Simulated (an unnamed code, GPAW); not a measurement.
# Br/Au(110): simulated STM images, part 2 of 3

What would a tunnelling microscope show on Br/Au(110)?

GPAW 26.7.0 and the unnamed code; GPAW, PAW setups; slab in vacuum (the session's first sound run).

So far, dipole along the normal (e·Å): step 2 (relaxation) -0.0420; step 3 (bands at fixed density, height 3 Å, STM [-1.0, 1.0] V) -0.0404.

### Step 4. A second plane-wave code

A second program with its own datasets checks the number independently.

This step: unnamed-code plane waves; slab in vacuum with a dipole correction (unnamed code).

Input file input.yaml:

```yaml
crystal:
  lattice:
    - [4.08, 0.0, 0.0]
    - [0.0, 2.8849956672, 0.0]
    - [0.0, 0.0, 25.520346727]
  atoms:
    - { symbol: Au, position: [0.0, 0.0, 0.3526597854] }
    - { symbol: Au, position: [0.5, 0.5000007509, 0.4091833121] }
    - { symbol: Au, position: [0.0, 0.0, 0.4657068388] }
    - { symbol: Au, position: [0.5, 0.5000007509, 0.5264258008] }
    - { symbol: Au, position: [0.0, 0.0, 0.5857421252] }
    - { symbol: Br, position: [0.5, 0.0, 0.6666524385] }
kpoints:
  mp_grid: { grid: [8, 11, 1] }
hamiltonian:
  xc: pbe
scf:
  occupations: { method: fermi_dirac, width: 0.1 }
efield:
  axis: 3
  dipole_correction: true
  ramp_width: 0.05
output:
  forces: true
  band_densities: [{ e_range: [-1.0, 0] }, { e_range: [0, 1.0] }]
  write_potential: true
  write_density: true
  volumetric_format: npy
```

Run with:

```sh
dft run input.yaml --threads 4 --pin off --max-ram 8192MiB --backend cpu --events-out ev --progress --plain --runs-dir out
```

Numbers of over 12 decimals in the logs are rounded to 6 here.

Log:

```text
Warning: the atoms were moved onto the symmetric positions of the space group found under crystal.symmetry.tolerance 1.0e-5 (fractional; no operation is sought that the atoms, as they stand in a round, miss by more than twice it, and no atom is moved by as much as it), and the run uses the moved positions. Before a round's move an operation carried an atom to 2.89e-6 Å from where it should land, the largest such dist [...]
Engine: dft, x86_64-unknown-linux-gnu
Pseudopotentials: kind: paw
Pseudopotential: Au, paw, valence charge 19, recommended cutoff 420 eV (normal), Au.paw
Pseudopotential: Br, paw, valence charge 7, recommended cutoff 420 eV (normal), Br.paw
Functional definition: PBE
  parameter kappa = 0.804
  parameter beta = 0.066725
  exchange = pbe_x(kappa = kappa, mu = beta*pi^2/3)
  correlation = pbe_c(beta = beta)
Crystal: 6 atoms, lattice volume = 300.394 Å³
Basis set: ecut = 420 eV, 5853 PW (Γ), exchange–correlation on 60×40×360 points (8 copies of the dense FFT grid, shifted against one another)
Bands: 62, of which v1, the nominal top of the filled ones, is band 51 counted from 1 (50 counted from 0)
Symmetry: 4 space group operations
Space group: Pmm2 (ITA 25), of the structure as read, at distance tolerance 6.7e-5 Å
k-points: 30 of 88
Non-local potential: Au, projectors of the file, l = 0: 3, l = 1: 2, l = 2: 2, l = 3: 1
Non-local potential: Br, projectors of the file, l = 0: 2, l = 1: 2, l = 2: 2
PAW form: soft (Blöchl's): semilocal exchange-correlation on the pseudo side does not see the compensation charge
PAW one-centre angular grid: Au, 590 points (default); XC on 64 Gauss nodes
PAW one-centre angular grid: Br, 110 points (default); XC on 64 Gauss nodes
Initial density: superposition of atomic densities (neutral atoms: chi_scale 0, normalization atom), corrected by the library's trained network
Initial wavefunctions: pseudopotential atomic-orbital guess
Functional: x = pbe(κ = 0.804, μ = 0.219515), c = pbe(β = 0.066725)
SCF iter   1: F=—  HF=-68528.928320 eV  |F-HF|=—  |Δ(HF+E_count)|=         —  Δρ=2.93e-3  dr2=5.67e-1  ethr=1.77e-3  p=-0.079 e·Å  D=-4.75e-2 V/Å  ΔV_dip=1.21 eV  dr2_dipole=2.84e-1  V_vac-E_F(+/−)=5.75/4.53 eV  ⟨swp⟩=8.9  Hψ=8726  notcnv=0  defer=47
efield: sawtooth ramp at fractional position 0.9847 (placed from the atoms, in the widest stretch of the axis that holds none; the zero of the levels goes with the place), width 0.0500; the density the first Hamiltonian is built on has a dipole p = -0.079 e·Å; the dipole correction subtracts the counter field D = -4.75e-2 V/Å, which shifts the + side's vacuum level by +1.21 eV against the − side's; the planar-averaged density in the ramp window peaks in size at 1.7e-5 e/Å³
preconditioner: auto → LDOS  [metal: Δε(μ)=0.025 eV  Ē_g=8.932 eV  σ=0.100 eV  W_gap=0.06  n_scr=54 (ndim 8)  ℏωp=16.9 eV  f_vac=0.576  D(μ)=1.54/eV (n_scr^D=6)  β→1.0]
SCF iter   2: F=—  HF=-68528.910788 eV  |F-HF|=—  |Δ(HF+E_count)|=   1.75e-2  Δρ=1.88e-3  dr2=8.21e-2  ethr=5.56e-4  p=-0.035 e·Å  D=-2.09e-2 V/Å  ΔV_dip=0.53 eV  dr2_dipole=3.50e-2  V_vac-E_F(+/−)=5.60/5.06 eV  ⟨swp⟩=2.0  Hψ=2267  notcnv=0  defer=78
SCF iter   3: F=—  HF=-68528.906590 eV  |F-HF|=—  |Δ(HF+E_count)|=   4.20e-3  Δρ=3.69e-4  dr2=1.47e-3  ethr=8.04e-5  p=-0.042 e·Å  D=-2.52e-2 V/Å  ΔV_dip=0.64 eV  dr2_dipole=4.51e-4  V_vac-E_F(+/−)=5.62/4.98 eV  ⟨swp⟩=1.9  Hψ=2035  notcnv=0  defer=78
SCF iter   4: F=—  HF=-68528.906760 eV  |F-HF|=—  |Δ(HF+E_count)|=   1.70e-4  Δρ=1.11e-4  dr2=1.40e-4  ethr=1.44e-6  p=-0.040 e·Å  D=-2.41e-2 V/Å  ΔV_dip=0.61 eV  dr2_dipole=6.45e-5  V_vac-E_F(+/−)=5.62/5.00 eV  ⟨swp⟩=2.8  Hψ=3452  notcnv=0  defer=78
SCF iter   5: F=—  HF=-68528.906769 eV  |F-HF|=—  |Δ(HF+E_count)|=   8.59e-6  Δρ=3.35e-5  dr2=6.52e-6  ethr=1.37e-7  p=-0.040 e·Å  D=-2.38e-2 V/Å  ΔV_dip=0.61 eV  dr2_dipole=4.83e-7  V_vac-E_F(+/−)=5.62/5.01 eV  ⟨swp⟩=2.3  Hψ=2829  notcnv=0  defer=78
SCF iter   6: F=—  HF=-68528.906748 eV  |F-HF|=—  |Δ(HF+E_count)|=   2.08e-5  Δρ=1.55e-5  dr2=1.44e-6  ethr=6.39e-9  p=-0.039 e·Å  D=-2.37e-2 V/Å  ΔV_dip=0.60 eV  dr2_dipole=1.17e-7  V_vac-E_F(+/−)=5.62/5.01 eV  ⟨swp⟩=3.2  Hψ=3889  notcnv=0  defer=78
SCF iter   7: F=—  HF=-68528.906748 eV  |F-HF|=—  |Δ(HF+E_count)|=   1.22e-7  Δρ=3.87e-6  dr2=1.02e-7  ethr=1.41e-9  p=-0.039 e·Å  D=-2.36e-2 V/Å  ΔV_dip=0.60 eV  dr2_dipole=1.42e-8  V_vac-E_F(+/−)=5.62/5.01 eV  ⟨swp⟩=2.1  Hψ=2674  notcnv=0  defer=78
SCF iter   8: F=-68528.906748 eV  HF=-68528.906748 eV  |F-HF|=1.00e-8  |Δ(HF+E_count)|=   4.24e-8  Δρ=9.98e-7  dr2=5.25e-9  ethr=9.80e-11  p=-0.039 e·Å  D=-2.36e-2 V/Å  ΔV_dip=0.60 eV  dr2_dipole=1.16e-10  V_vac-E_F(+/−)=5.62/5.01 eV  ⟨swp⟩=22.2  Hψ=15933  notcnv=0
SCF 1 converged in 8 iterations: F = -68528.906748 eV  dr2 = 5.25e-9
  greatest PAW one-centre occupation: 1.000 electrons in one spin orbital (limit 2), on the Au atom at site 3 (counted from 0), in its partial waves of l = 0
WARN: The output density's exchange-correlation potential varies sharply where the density is thin. Do not read a vacuum level from v_tot or v_xc, or from such a field of the output density. On a cell that repeats whose density bears no net charge and no dipole along the vacuum's axis use v_es (v_loc + v_h of the components); under efield.dipole_correction with no amplitude use v_es + v_field, which holds any externa [...]
SCF converged after 8 iterations
Free energy (F): -68528.906748 eV
Harris-Foulkes:  -68528.906748 eV  (|F-HF|=1.00e-8)
Internal energy: -68528.847348 eV  (E = F + TS)
E sigma→0 (E₀):  -68528.877048 eV
Entropy (-TS):   -0.059400 eV (-9.900 meV/atom)
Fermi energy:    2.888305 eV
Dipole field:    D = -0.023654 V/Å  (p = -0.039267 e·Å, saw-weighted, corrected)
Work function:   Φ+ = 5.6174 eV   Φ− = 5.0137 eV
Levels:          The Fermi level and band energies are counted from a zero that moves with the ramp; work functions are not
--- Per-component energies (eV) ---
  E_band       = -2698.085974
  E_kinetic    = 3152.893788
  E_local      = -163498.983382  (includes V_loc(G=0)·N_el)
  E_nonlocal   = 443.351157
  E_hartree    = 80250.686504
  E_xc         = -1399.427819
  E_vxc        = -1472.773679  (∫ρ·V_xc dr)
  E_paw        = -50781.999961  (= ΣΔE_a)
  E_vpaw       = -1822.241513  (= ΣTr[D̂ρ^β])
  E_aug_tail   = 0.007231  (compensation charges beyond the density's cutoff)
  E_efield     = 0.000464  (sawtooth field / dipole correction)
  E_vefield    = -1.727759  (∫n·V_field dr)
  E_ewald      = 63304.624670
  E_smearing   = -0.059400  (= −TS)
  E_closure    = 0.000000  (closes the sum)
  Σ components = -68528.906748   (vs F -68528.906748, Δ=0.00e0)
--- Forces (eV/Å), atoms counted from 1 ---
  atom   1  Au     0.00000000     0.00000000    -0.00013873
  atom   2  Au    -0.00000000     0.00000000    -0.55104400
  atom   3  Au     0.00000000     0.00000000     0.65981671
  atom   4  Au    -0.00000000    -0.00000000     0.02893823
  atom   5  Au    -0.00000000     0.00000000    -0.10500528
  atom   6  Br     0.00000000     0.00000000    -0.03255328
  max |Σ_I F_I| component: 1.37e-5 eV/Å
--- Band table (eV; the first three rows and the last of 30) ---
  k-point 0: bands = [... 47 lower, 0.9803, 1.3326, 1.3642, 1.9055, 3.8250, 3.9672, 5.6567, 6.3605, ... 7 higher]
  k-point 1: bands = [... 47 lower, 0.9948, 1.1474, 1.5123, 2.0034, 3.1022, 4.1594, 6.1350, 6.5426, ... 7 higher]
  k-point 2: bands = [... 47 lower, 0.9042, 1.2973, 1.5846, 1.6232, 2.3315, 4.6621, 7.0023, 7.3162, ... 7 higher]
  k-point 29: bands = [... 47 lower, 1.5186, 1.7133, 3.2123, 3.7630, 5.1492, 5.8935, 6.3950, 6.6779, ... 7 higher]
--- Band densities, each state counted as filled ---
  window                                       electrons  max residual (eV)  cut levels
  e_range: [-1, 0]                              1.954545             4.2e-9           0
  e_range: [0, 1]                               2.113636             5.6e-5           0
```

Run time: 12 s. Hardware: 4 threads of Intel Xeon 6975P-C (Granite Rapids), shared host; peak memory 0.96 GiB.

This step gave:

```
free energy                   : -68528.9067 eV
smearing term TS              : 0.05940 eV
symmetry operations           : 4
upper work function           : 5.617 eV
lower work function           : 5.014 eV
dipole along the normal       : -0.03927 e·Å
dipole field                  : -0.02365 V/Å
vacuum level above            : 8.506 eV
vacuum level below            : 7.902 eV
corrugation e range -1 0 3    : 0.7862 Å
decay e range -1 0            : 1.380 Å⁻¹
apparent barrier e range -1 0 : 7.252 eV, hbar² kappa² / 2m (holds the in-plane momentum too)
corrugation e range 0 1 3     : 0.8350 Å
decay e range 0 1             : 1.318 Å⁻¹
apparent barrier e range 0 1  : 6.622 eV, hbar² kappa² / 2m (holds the in-plane momentum too)
```

The electrostatic potential energy of an electron (with the applied field's), less the Fermi level, planar mean oscillates, so the rows of the table below give means over windows of 1.56 Å about each position, cut where the curve ends. Its maxima inside the range that stand out by 2 % of the span (Å: eV): 9.6: -7.17, 11.2: -7.45, 12.6: -5.71, 14.2: -5.96, 16.0: 1.28. Its minima: 9.1: -8.90, 10.5: -9.56, 11.9: -9.47, 13.5: -9.21, 14.9: -8.88, 17.0: -9.51.

Table of electrostatic potential energy of an electron (with the applied field's), less the Fermi level, planar mean by z; means over each step:

z (Å), electrostatic potential energy of an electron (with the applied field's), less the Fermi level, planar mean (eV) and a bar from the least value:
```
     0.78       5.13 #############################
     2.34       5.01 #############################
     3.90       5.01 #############################
     5.46       5.01 #############################
     7.02       4.69 ############################
     8.58      -4.25 #########
    10.14      -8.40 
    11.70      -8.31 
    13.26      -7.64 ##
    14.82      -7.06 ###
    16.38      -3.67 ##########
    17.94       0.82 ####################
    19.50       5.57 ##############################
    21.06       5.62 ##############################
    22.62       5.62 ##############################
    24.18       5.62 ##############################
```

The valence density, planar mean oscillates, so the rows of the table below give means over windows of 0.5 Å about each position, cut where the curve ends. Its maxima inside the range that stand out by 2 % of the span (Å: e/Å³): 9.07: 1.46, 10.49: 1.50, 11.91: 1.50, 13.47: 1.49, 14.89: 1.46, 16.73: 0.341. Its minima: 9.78: 0.729, 11.20: 0.717, 12.62: 0.586, 14.18: 0.623, 16.02: 0.212.

The valence density, planar mean by z; means over each step:

z (Å), valence density, planar mean (e/Å³) and a bar:
```
      5.5       0.00 
      6.0       0.00 
      6.5       0.00 
      7.0       0.01 
      7.5       0.03 #
      8.0       0.15 ###
      8.5       0.76 ################
      9.0       1.38 #############################
      9.5       0.94 ####################
     10.0       1.01 ######################
     10.5       1.41 ##############################
     11.0       0.89 ###################
     11.5       1.08 #######################
     12.0       1.37 #############################
     12.5       0.76 ################
     13.0       0.98 #####################
     13.5       1.39 ##############################
     14.0       0.82 ##################
     14.5       0.96 ####################
     15.0       1.36 #############################
     15.5       0.69 ###############
     16.0       0.24 #####
     16.5       0.31 #######
     17.0       0.34 #######
     17.5       0.29 ######
     18.0       0.12 ###
     18.5       0.03 #
     19.0       0.01 
     19.5       0.00 
     20.0       0.00 
     20.5       0.00
```

E_range_-1_0. Planar mean of the window's density against height over the top atom:

height over the top atom (Å), log10 planar mean of the window's density (e/Å³) and a bar from the least value:
```
     1.50       -2.6 ##############################
     1.70       -2.8 #############################
     1.90       -3.1 ############################
     2.10       -3.3 ###########################
     2.30       -3.5 ##########################
     2.50       -3.8 #########################
     2.70       -4.0 ########################
     2.90       -4.2 #######################
     3.10       -4.5 ######################
     3.30       -4.7 #####################
     3.50       -5.0 ####################
     3.70       -5.2 ###################
     3.90       -5.4 ##################
     4.10       -5.7 #################
     4.30       -5.9 ################
     4.50       -6.2 ###############
     4.70       -6.4 ##############
     4.90       -6.6 #############
     5.10       -6.9 ############
     5.30       -7.1 ###########
     5.50       -7.4 ##########
     5.70       -7.6 #########
     5.90       -7.8 ########
     6.10       -8.1 #######
     6.30       -8.3 ######
     6.50       -8.5 #####
     6.70       -8.8 ####
     6.90       -9.0 ###
     7.10       -9.2 ##
     7.30       -9.4 #
     7.50       -9.6 #
     7.70       -9.8
```

Density over a1 and a2. Constant height 3 Å over the top atom, window e_range_-1_0.

Values in units of 1e-5 e/Å³, 12 rows by 16 columns, each cell a mean:
```
2.3 2.6 3.3 4.3 5.5 6.8 7.9 8.6 8.8 8.4 7.4 6.2 4.9 3.8 2.9 2.4
2.2 2.4 3.1 4.0 5.1 6.3 7.3 8.0 8.1 7.7 6.9 5.7 4.6 3.5 2.7 2.3
2.0 2.2 2.8 3.6 4.5 5.6 6.4 7.0 7.2 6.8 6.1 5.1 4.1 3.2 2.5 2.0
1.7 1.9 2.4 3.1 3.9 4.7 5.4 5.9 6.0 5.7 5.1 4.3 3.5 2.7 2.1 1.8
1.6 1.7 2.1 2.7 3.4 4.1 4.8 5.2 5.3 5.0 4.5 3.8 3.1 2.4 1.9 1.6
1.5 1.7 2.0 2.6 3.2 3.9 4.4 4.8 4.9 4.7 4.2 3.6 2.9 2.3 1.8 1.5
1.5 1.7 2.1 2.6 3.3 4.0 4.6 5.0 5.1 4.8 4.3 3.7 3.0 2.4 1.9 1.6
1.7 1.9 2.3 2.9 3.7 4.5 5.2 5.6 5.7 5.4 4.9 4.1 3.3 2.6 2.1 1.7
1.9 2.1 2.6 3.3 4.2 5.2 6.0 6.5 6.6 6.3 5.6 4.7 3.8 3.0 2.3 1.9
2.1 2.4 3.0 3.8 4.9 6.0 7.0 7.6 7.8 7.4 6.6 5.5 4.4 3.4 2.6 2.2
2.2 2.5 3.2 4.2 5.4 6.6 7.7 8.4 8.6 8.1 7.2 6.1 4.8 3.7 2.9 2.4
2.3 2.6 3.3 4.4 5.6 6.9 8.1 8.8 9.0 8.5 7.6 6.3 5.0 3.8 3.0 2.4
```
Columns: a1 from 0 to 0.967; rows upwards: a2 from 0 to 0.95.

Tip height over the top atom over a1 and a2. Constant current at the density 4.291e-05 e/Å^3, window e_range_-1_0.

Ten even steps from '_' (2.46 Å) to '@' (3.24 Å):
```
----====++****##%%%%@@@@@@@@@@@@@@@@@@@@@@%%%%##****++====--
------==++****####%%%%@@@@@@@@@@@@@@@@@@%%%%####****++==----
------==++++**####%%%%%%@@@@@@@@@@@@@@%%%%%%####**++++==----
::::----==++****####%%%%%%@@@@@@@@@@%%%%%%####****++==----::
::::::--==++++**######%%%%%%%%%%%%%%%%%%######**++++==--::::
....::----==++++**######%%%%%%%%%%%%%%######**++++==----::..
......::--====++****######%%%%%%%%%%######****++====--::....
____....::--==++++****##################****++++==--::....__
______..::--====++******##############******++====--::..____
______..::----==++++****##############****++++==----::..____
______..::--====++******##############******++====--::..____
____....::--==++++****##################****++++==--::....__
......::--====++****######%%%%%%%%%%######****++====--::....
....::----==++++**######%%%%%%%%%%%%%%######**++++==----::..
::::::--==++++**######%%%%%%%%%%%%%%%%%%######**++++==--::::
::::----==++****####%%%%%%@@@@@@@@@@%%%%%%####****++==----::
------==++++**####%%%%%%@@@@@@@@@@@@@@%%%%%%####**++++==----
------==++****####%%%%@@@@@@@@@@@@@@@@@@%%%%####****++==----
----====++****##%%%%@@@@@@@@@@@@@@@@@@@@@@%%%%##****++====--
----====++****##%%%%@@@@@@@@@@@@@@@@@@@@@@%%%%##****++====--
```
Columns: a1 from 0 to 0.967; rows upwards: a2 from 0 to 0.95.

(Continued in part 3 of 3.)

[Logs are printed without paths, hosts, clocks, repeated set-up lines and the standing remarks that a program may print on its own settings, such as how far it seeks lower states.]

[Hosts, paths, dates, database ids (printed as entryN), source tags and the programs' standing remarks are cut or masked in the printed files.]
